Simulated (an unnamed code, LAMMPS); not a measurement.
# How settings change the result for Mg2+ TFSI- in gamma-butyrolactone at 330 K (110 atoms), part 3 of 5

Aim: see how far forces, energy, pressure and gap of Mg2+ TFSI- in gamma-butyrolactone at 330 K (110 atoms) move when the settings change, and what each change costs. A setting counts as converged where the r.m.s. difference of forces stays under 1 % of the r.m.s. force.

unnamed code; Kohn-Sham DFT, PBE+D4, PAW (set soft_2), plane waves.

The cell: 4 N, 8 S, 24 O, 24 C, 24 F, 24 H and 2 Mg. The network of contacts between molecules at the start is that of the classical potential that made the cell. The density was typed from a rule of thumb and may lie off the real one at this temperature. The Brillouin zone is sampled at Γ only, in a cell whose shortest periodic width is 11 Å.

So far. Step 5 (Spin polarised): Forces differ from the reference by 0.021 meV/Å r.m.s., 0.0019 % of their size. The run ended on the unpolarised solution; from a start without moments that doesn't show that none is preferred. Step 6 (Dispersion D3(BJ)): Forces differ from the reference by 9.7 meV/Å r.m.s., 0.87 % of their size; the pressure by +0.10 GPa.

### Step 7. Support functions low

With localised support functions most steps grow linearly with size, though the diagonalisation grows faster unless the density matrix is cut; this run measures error and cost at this size.

This step: Kohn-Sham DFT, PBE+D4, PAW (set soft_2), localised support functions (low) (unnamed code).

input.yaml

```yaml
crystal:
  lattice:
    - [11.4098, 0.0, 0.0]
    - [0.0, 11.4098, 0.0]
    - [0.0, 0.0, 11.4098]
  atoms:
    [... the 110 atom lines of step 3 ...]
kpoints:
  mp_grid: { grid: [1, 1, 1] }
hamiltonian:
  xc: pbe
  dispersion: d4
scf:
  occupations: { method: fixed }
  eigensolver: { kind: { support_functions: { accuracy: low } } }
  max_iter: 150
output:
  forces: true
  stress: true
  populations: true
  dos:
    method: { smearing: { sigma: 0.15 } }
    de: 0.1
    projected: { site_lists: { C: [C], F: [F], H: [H], Mg: [Mg], "N": ["N"] } }
  eigenvalues: true
```

Started as:

```console
$ dft run input.yaml --threads 4 --pin off --max-ram 8192MiB --backend cpu --events-out ev --progress --plain --runs-dir out
```

Numbers of over 12 decimals in the logs are rounded to 6 here.

Output:

```text
Warning: scf.eigensolver.kind.support_functions: disabling space-group detection — the functions' gradient is summed over unrotated k-points, so no spatial operation reduces the k-mesh or symmetrises the density; time reversal is kept, so that k and −k are solved as one point where they differ and the mesh holds both, and exact exchange and, on two spinor components, a DFT+U term hold to it where the run has them: [...]
settings of this run that can trade accuracy for cost: scf.eigensolver.kind.support_functions; scf.eigensolver.kind.support_functions.accuracy: low [...]
[...]
Crystal: 110 atoms, lattice volume = 1485.368 Å³
Basis set: ecut = 420 eV, 28991 PW (Γ), exchange–correlation on 180×180×180 points (8 copies of the dense FFT grid, shifted against one another)
Bands: 312, of which v1, the nominal top of the filled ones, is band 260 counted from 1 (259 counted from 0)
Symmetry: 1 space group operations
k-points: 1
[...]
SCF iter   1: F=—  HF=-52032.720227 eV  |F-HF|=—  |Δ(HF+E_count)|=         —  Δρ=1.19e-1  dr2=2.27e2  ethr=1.00e-1
[...]
SCF iter  11: F=—  HF=-51997.653967 eV  |F-HF|=—  |Δ(HF+E_count)|=   3.11e-3  Δρ=6.33e-5  dr2=8.09e-5  ethr=5.43e-8  κ⁻¹=3.9e-5(r=7)
SCF iter  12: F=-51997.656149 eV  HF=-51997.656152 eV  |F-HF|=2.58e-6  |Δ(HF+E_count)|=   2.18e-3  Δρ=2.21e-5  dr2=1.45e-5  ethr=1.55e-8
SCF 1 converged in 12 iterations: F = -51997.682397 eV  dr2 = 1.45e-5
[...]
output.dos: on the support functions the solved levels are converged up to 6.823 eV from the Fermi level, so that the curves end at 5.944 eV, below the run's highest bands: a larger scf.n_extra_bands or scf.max_iter (beside forces or a stress its default or more) can extend them
SCF converged after 12 iterations
[...]
Free energy (F): -51997.682397 eV
[...]
Internal energy: -51997.682397 eV  (E = F + TS)
E sigma→0 (E₀):  -51997.682397 eV
Fermi energy:    0.168603 eV
[...]
Σ components = -51997.682397   (vs F -51997.682397, Δ=0.00e0)
--- Forces (eV/Å), atoms counted from 1 ---
  atom   1  N     -0.22173774    -1.37691645    -0.34077936
  atom   2  S      4.07590603    -0.67798481     0.44724315
  atom   3  O     -2.13810568     0.16688989     0.18955002
  atom   4  O     -0.41045350     0.00861411    -0.52620909
[...]
atom 110  Mg    -0.23742664    -0.22519730     0.67716562
  max |Σ_I F_I| component: 8.62e-3 eV/Å
--- Stress (GPa, compression-positive) ---
        2.949337      -0.981096      -0.288967
       -0.981096       1.426814       0.779414
       -0.288968       0.779413       1.489217
  P = ⅓ Tr σ = 1.9551 GPa (19.551 kbar)
--- Band table (eV) ---
[...]
--- Löwdin populations: 110 sites ---
  site symbol       q [e]
     0      N      5.8222
     1      S      3.7587
     2      O      6.7958
[...]
109     Mg      8.3840
  spilling = 0.014601 (of n_electrons = 520.000000)
[...]
```

Wall time 2.5 min (4 threads of Arm Neoverse V2, shared host); peak memory 3.9 GiB; 9.7 min of CPU time.

The program notes that the band table was not solved further than the SCF left it and it switched symmetry off.

Keys that differ from the reference: support_functions.accuracy = "low" and scf.max_iter = 150.

Forces differ from the reference by 5.3 meV/Å r.m.s., 0.47 % of their size, within a tolerance of 1 %; the energy by -5.9 meV/atom. It took 2.5 min and 12 cycles; the reference's time can't be set against it, since the two runs asked for unlike analyses.

### Step 8. Cutoff 500 eV

A higher cutoff tests whether the basis of the reference is converged. It goes from 420 to 500 eV.

This step: Kohn-Sham DFT, PBE+D4, PAW (set soft_2), plane waves (unnamed code).

input.yaml, the sections that differ from step 7:

```yaml
scf:
  occupations: { method: fixed }
output:
  forces: true
  stress: true
  populations: true
  dos:
    method: { smearing: { sigma: 0.08 } }
    de: 0.1
    projected: { site_lists: { C: [C], F: [F], H: [H], Mg: [Mg], "N": ["N"] } }
  eigenvalues: true
basis:
  ecutwfc: "500 eV"
# crystal, kpoints, hamiltonian: as in step 7
```

Output:

```text
[...]
Crystal: 110 atoms, lattice volume = 1485.368 Å³
Basis set: ecut = 500 eV, 37561 PW (Γ), exchange–correlation on 180×180×180 points (8 copies of the dense FFT grid, shifted against one another)
Bands: 370, of which v1, the nominal top of the filled ones, is band 260 counted from 1 (259 counted from 0)
Symmetry: 1 space group operations
[...]
k-points: 1
[...]
SCF iter   1: F=—  HF=-51997.679344 eV  |F-HF|=—  |Δ(HF+E_count)|=         —  Δρ=6.94e-3  dr2=7.64e-1  ethr=1.77e-3  ⟨swp⟩=4.0  Hψ=1388  notcnv=0  defer=106
[...]
SCF iter  10: F=—  HF=-51997.437451 eV  |F-HF|=—  |Δ(HF+E_count)|=   6.12e-8  Δρ=4.10e-6  dr2=2.40e-7  ethr=2.01e-10  ⟨swp⟩=2.0  Hψ=512  notcnv=0  defer=104
SCF iter  11: F=-51997.437451 eV  HF=-51997.437451 eV  |F-HF|=1.06e-8  |Δ(HF+E_count)|=   4.42e-8  Δρ=1.06e-6  dr2=2.20e-8  ethr=1.92e-11  ⟨swp⟩=14.0  Hψ=2244  notcnv=0
SCF 1 converged in 11 iterations: F = -51997.437451 eV  dr2 = 2.20e-8
[...]
SCF converged after 11 iterations
Free energy (F): -51997.437451 eV
[...]
Internal energy: -51997.437451 eV  (E = F + TS)
E sigma→0 (E₀):  -51997.437451 eV
Fermi energy:    0.168292 eV
[...]
Σ components = -51997.437451   (vs F -51997.437451, Δ=0.00e0)
--- Forces (eV/Å), atoms counted from 1 ---
  atom   1  N     -0.22096398    -1.37858785    -0.34214079
  atom   2  S      4.07266829    -0.67715390     0.44682160
  atom   3  O     -2.13678342     0.16456463     0.18766232
  atom   4  O     -0.40825122     0.00934215    -0.52416672
[...]
atom 110  Mg    -0.23703597    -0.22497006     0.67752963
  max |Σ_I F_I| component: 3.59e-5 eV/Å
--- Stress (GPa, compression-positive) ---
        2.965169      -0.982925      -0.287698
       -0.982925       1.445290       0.780920
       -0.287699       0.780919       1.507470
  P = ⅓ Tr σ = 1.9726 GPa (19.726 kbar)
--- Band table (eV) ---
[...]
--- Löwdin populations: 110 sites ---
  site symbol       q [e]
     0      N      5.8221
     1      S      3.7589
     2      O      6.7955
[...]
109     Mg      8.3841
  spilling = 0.014611 (of n_electrons = 520.000000)
```

It took 24 s on 4 threads; peak memory 2.4 GiB.

Forces differ from the reference by 3.3 meV/Å r.m.s., 0.30 % of their size, well within a tolerance of 1 %; the energy by -3.7 meV/atom.

### Step 9. Functional revPBE+D4

This functional strengthens the gradient correction of exchange, which tends to weaken binding against PBE. Besides, the parameters of the dispersion term change with the functional.

This step: Kohn-Sham DFT, revPBE+D4, PAW (set soft_2), plane waves (unnamed code).

input.yaml, the sections that differ from step 8:

```yaml
hamiltonian:
  xc: revpbe
  dispersion: d4
output:
  forces: true
  stress: true
  populations: true
  dos:
    method: { smearing: { sigma: 0.1 } }
    de: 0.1
    projected: { site_lists: { C: [C], F: [F], H: [H], Mg: [Mg], "N": ["N"] } }
  eigenvalues: true
# crystal, kpoints, scf: as in step 8
# basis: removed
```

Output:

```text
[...]
Crystal: 110 atoms, lattice volume = 1485.368 Å³
Basis set: ecut = 420 eV, 28991 PW (Γ), exchange–correlation on 160×160×160 points (8 copies of the dense FFT grid, shifted against one another)
Bands: 370, of which v1, the nominal top of the filled ones, is band 260 counted from 1 (259 counted from 0)
Symmetry: 1 space group operations
[...]
k-points: 1
[...]
SCF iter   1: F=—  HF=-52129.448103 eV  |F-HF|=—  |Δ(HF+E_count)|=         —  Δρ=7.72e-3  dr2=9.35e-1  ethr=1.77e-3  ⟨swp⟩=4.0  Hψ=1388  notcnv=0  defer=106
[...]
SCF iter  10: F=—  HF=-52129.200124 eV  |F-HF|=—  |Δ(HF+E_count)|=   3.44e-7  Δρ=4.48e-6  dr2=2.69e-7  ethr=2.13e-10  ⟨swp⟩=2.0  Hψ=513  notcnv=0  defer=104
SCF iter  11: F=-52129.200124 eV  HF=-52129.200124 eV  |F-HF|=5.84e-8  |Δ(HF+E_count)|=   1.40e-7  Δρ=1.12e-6  dr2=2.20e-8  ethr=1.92e-11  ⟨swp⟩=14.0  Hψ=2229  notcnv=0
SCF 1 converged in 11 iterations: F = -52129.200124 eV  dr2 = 2.20e-8
[...]
SCF converged after 11 iterations
Free energy (F): -52129.200124 eV
[...]
Internal energy: -52129.200124 eV  (E = F + TS)
E sigma→0 (E₀):  -52129.200124 eV
Fermi energy:    0.298674 eV
[...]
Σ components = -52129.200124   (vs F -52129.200124, Δ=0.00e0)
--- Forces (eV/Å), atoms counted from 1 ---
  atom   1  N     -0.29224597    -1.48921544    -0.38951755
  atom   2  S      4.06178412    -0.63275374     0.49203331
  atom   3  O     -2.16144717     0.11730591     0.12564522
  atom   4  O     -0.33381359     0.03490100    -0.51091788
[...]
atom 110  Mg    -0.22212679    -0.26946166     0.67838902
  max |Σ_I F_I| component: 6.10e-5 eV/Å
--- Stress (GPa, compression-positive) ---
        3.496172      -1.035309      -0.212150
       -1.035310       2.069248       0.851464
       -0.212151       0.851464       2.077269
  P = ⅓ Tr σ = 2.5476 GPa (25.476 kbar)
--- Band table (eV) ---
[...]
--- Löwdin populations: 110 sites ---
  site symbol       q [e]
     0      N      5.8245
     1      S      3.7553
     2      O      6.7992
[...]
109     Mg      8.3750
  spilling = 0.014678 (of n_electrons = 520.000000)
```

Wall time 19 s (4 threads); peak memory 1.9 GiB; 73 s of CPU time.

Forces differ from the reference by 77 meV/Å r.m.s., 6.9 % of their size; the pressure by +0.58 GPa.

### Step 10. Cutoff 250 eV

A lower cutoff means fewer plane waves; the question is what that does to the forces. It goes from 420 to 250 eV.

This step: Kohn-Sham DFT, PBE+D4, PAW (set soft_2), plane waves (unnamed code).

input.yaml, the sections that differ from step 9:

```yaml
hamiltonian:
  xc: pbe
  dispersion: d4
output:
  forces: true
  stress: true
  populations: true
  dos:
    method: { smearing: { sigma: 0.08 } }
    de: 0.1
    projected: { site_lists: { C: [C], F: [F], H: [H], Mg: [Mg], "N": ["N"] } }
  eigenvalues: true
basis:
  ecutwfc: "250 eV"
# crystal, kpoints, scf: as in step 9
```

Output:

```text
Warning: basis.ecutwfc = 250 eV is below the records' recommended 420 eV, and the density's cutoff is lower with it unless basis.ecutrho_ratio is high enough to keep the records' density cutoff: compare with a run at a higher cutoff
[...]
Crystal: 110 atoms, lattice volume = 1485.368 Å³
Basis set: ecut = 250 eV, 13301 PW (Γ), exchange–correlation on 120×120×120 points (8 copies of the dense FFT grid, shifted against one another)
Bands: 370, of which v1, the nominal top of the filled ones, is band 260 counted from 1 (259 counted from 0)
Symmetry: 1 space group operations
[...]
k-points: 1
[...]
SCF iter   1: F=—  HF=-51862.993822 eV  |F-HF|=—  |Δ(HF+E_count)|=         —  Δρ=5.57e-2  dr2=1.28e1  ethr=1.77e-3  ⟨swp⟩=4.0  Hψ=1387  notcnv=0  defer=106
[...]
SCF iter  10: F=-51858.823957 eV  HF=-51858.823957 eV  |F-HF|=2.48e-8  |Δ(HF+E_count)|=   1.46e-7  Δρ=2.46e-6  dr2=7.27e-8  ethr=1.92e-11  ⟨swp⟩=14.0  Hψ=2239  notcnv=0
SCF 1 converged in 10 iterations: F = -51858.823957 eV  dr2 = 7.27e-8
[...]
SCF converged after 10 iterations
Free energy (F): -51858.823957 eV
[...]
Internal energy: -51858.823957 eV  (E = F + TS)
E sigma→0 (E₀):  -51858.823957 eV
Fermi energy:    0.189182 eV
[...]
--- Forces (eV/Å), atoms counted from 1 ---
  atom   1  N     -0.71314469    -2.29870566    -0.80202666
  atom   2  S      3.97861552    -0.48782303     0.35476139
  atom   3  O     -1.59556462    -0.28363752    -0.19988073
  atom   4  O      0.17537177     0.34854101    -0.06726193
  atom   5  C     -1.78031093     0.98765753    -3.14964714
  atom   6  F      0.40933008     0.54781448     0.26854671
  atom   7  F      0.53366489     0.13142734     0.62325375
  atom   8  F      0.36795796     0.25336775     0.50981642
  atom   9  S     -2.05956722     1.43907109     1.60447583
  atom  10  O     -1.04041817     0.79249155    -0.51672240
  atom  11  O     -0.41289369    -0.95895219     1.34217930
  atom  12  C     -0.65300028    -0.01495452     0.08014725
  atom  13  F     -0.21937143    -0.11170904    -0.82554199
  atom  14  F      1.26533887    -0.23491758     1.22847991
[...]
atom 109  Mg     0.21034400    -0.34111371    -0.28471204
  atom 110  Mg    -0.25640292    -0.13820745     0.63291471
  max |Σ_I F_I| component: 1.41e-3 eV/Å
--- Stress (GPa, compression-positive) ---
        5.097249      -1.103010      -0.039480
       -1.103011       3.787897       0.905206
       -0.039481       0.905205       4.119022
  P = ⅓ Tr σ = 4.3347 GPa (43.347 kbar)
--- Band table (eV) ---
[...]
--- Löwdin populations: 110 sites ---
  site symbol       q [e]
     0      N      5.8269
     1      S      3.7482
     2      O      6.8169
[...]
109     Mg      8.3720
  spilling = 0.014102 (of n_electrons = 520.000000)
```

Run time: 11 s. Hardware: 4 threads; peak memory 1.1 GiB.

The program notes that the cutoff lies under the one recommended for these potentials.

Forces differ from the reference by 357 meV/Å r.m.s., 32 % of their size, far over a tolerance of 1 %; the energy by +1256 meV/atom, the pressure by +2.4 GPa and the gap by +0.051 eV. The setting is coarser than the default on purpose.

[end of part 3 of 5]

[Logs are printed without paths, hosts, clocks, repeated set-up lines and the standing remarks that a program may print on its own settings, such as how far it seeks lower states.]

[Hosts, paths, dates, database ids (printed as entryN), source tags and the programs' standing remarks are cut or masked in the printed files.]
